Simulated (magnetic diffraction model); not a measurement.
**Which magnetic order? Er2HfSi2**

Space group C2/m (no. 12), a = 10.9130 Å, b = 4.5300 Å, c = 10.1930 Å, β = 118.67°.

```csv
site,atom,x,y,z
4i,Hf,0.7264,0,0.3677
4i,Er,0.0041,0,0.6755
4i,Er,0.3137,1/2,0.8949
4i,Si,0.8602,1/2,0.4417
4i,Si,0.9939,1/2,0.1276
```

This is a made-up structure (elements placed in a structure type, unrelaxed), so the numbers test the method and describe no known phase.

Only Er is taken to order (form factors of Er3+); orders and moment sizes are assumed, and not adapted to the symmetry. Radiation: neutrons of λ = 2.567 Å, 3° to 60°; isotropic B of 0.32 Å² (Hf), 0.47 Å² (Er) and 0.64 Å² (Si). The intensities are simulated: I ∝ L Σ (|F_N|² + |F_M⊥|²) for unpolarised neutrons, with F_M = 2.695 fm/μB × Σ f(s) S exp(2πi Q·r) exp(−B s²) at Q = H ± k (one set where k and −k are equivalent), only the part normal to Q counting and L = 1/(sin²θ cos θ). For collinear order S is the moment m, which repeats by lattice and centring translations R with the sign exp(−2πi k·R). Form factors are spin-only for 3d ions and dipole or tabulated for f ions, scattering lengths are Sears's of 1992, and absorption is left out. A label names one of the reflections at its angle. The strongest nuclear line in the range is 100, and lines under 0.2 are left out.

Above the ordering temperature:

```csv
2θ (°),index,I
16.50,(0 0 1),18.1
27.27,(2 0 -1),7.9
31.10,(2 0 0),1.2
36.53,(1 1 0),5.3
36.94,(1 1 -1),0.5
42.16,(2 0 1),1.3
44.55,(1 1 -2),22.3
45.01,(2 0 -3),3.4
51.00,(0 0 3),5.8
54.16,(3 1 -1),58.7
55.06,(3 1 -2),58.8
55.60,(1 1 2),100.0
56.25,(4 0 -2),22.6
57.06,(2 0 2),20.0
57.08,(1 1 -3),61.8
57.89,(4 0 -1),14.4
58.94,(3 1 0),3.0
```

Below it (cell unchanged):

| 2θ (°) | I |
| --- | --- |
| 16.50 | 28.1 |
| 27.27 | 310.9 |
| 31.10 | 17.8 |
| 33.36 | 96.5 |
| 36.53 | 88.0 |
| 36.94 | 197.6 |
| 42.16 | 5.7 |
| 43.50 | 0.3 |
| 44.55 | 85.7 |
| 45.01 | 5.4 |
| 51.00 | 20.7 |
| 54.16 | 108.6 |
| 55.06 | 58.8 |
| 55.60 | 144.4 |
| 56.25 | 45.4 |
| 57.06 | 20.3 |
| 57.08 | 88.5 |
| 57.89 | 14.5 |
| 58.94 | 4.9 |

**Question.** Find the propagation vector, then choose among these models:
A. collinear moments along [110], 5.5 μB on Er; signs + at (0.0041, 0, 0.6755), − at (0.3137, 1/2, 0.8949), − at (0.9959, 0, 0.3245), + at (0.6863, 1/2, 0.1051)
B. collinear moments along [111], 5.5 μB on Er; signs + at (0.0041, 0, 0.6755), − at (0.3137, 1/2, 0.8949), − at (0.9959, 0, 0.3245), + at (0.6863, 1/2, 0.1051)
C. collinear moments along [110], 5.5 μB on Er; signs + at (0.0041, 0, 0.6755), − at (0.3137, 1/2, 0.8949), + at (0.9959, 0, 0.3245), + at (0.6863, 1/2, 0.1051)
D. collinear moments along [111], 5.5 μB on Er; signs + at (0.0041, 0, 0.6755), − at (0.3137, 1/2, 0.8949), + at (0.9959, 0, 0.3245), + at (0.6863, 1/2, 0.1051)

No line moves, and magnetic intensity falls on nuclear lines such as the one at 27.27°, so the magnetic cell equals the chemical primitive cell: k = 0.

Magnetic intensity, observed (below minus above) and for each model:

| 2θ (°) | index | observed | A | B | C | D |
| --- | --- | --- | --- | --- | --- | --- |
| 16.50 | (0 0 1) | 10.0 | 24.1 | 10.0 | 179.3 | 74.5 |
| 27.27 | (2 0 -1) | 303.0 | 58.2 | 303.0 | 20.7 | 107.9 |
| 32.95 | (2 0 -2) | <0.2 | <0.2 | <0.2 | 32.2 | 77.9 |
| 33.36 | (0 0 2) | 96.4 | 232.2 | 96.4 | 95.2 | 39.5 |
| 36.53 | (1 1 0) | 82.8 | 83.3 | 82.8 | 171.7 | 170.6 |
| 36.94 | (1 1 -1) | 197.1 | 171.3 | 197.1 | 42.4 | 48.7 |
| 43.50 | (1 1 1) | 0.2 | 0.3 | 0.2 | 78.8 | 53.4 |
| 55.60 | (1 1 2) | 44.4 | 88.8 | 44.4 | 33.9 | 17.0 |

Model B matches.

The absence at (2 0 -2) is telling: the sublattices cancel there.

The structure used: k = (0 0 0), collinear moments along [111], 5.5 μB on Er; signs + at (0.0041, 0, 0.6755), − at (0.3137, 1/2, 0.8949), − at (0.9959, 0, 0.3245), + at (0.6863, 1/2, 0.1051).

[Logs are printed without paths, hosts, clocks, repeated set-up lines and the standing remarks that a program may print on its own settings, such as how far it seeks lower states.]
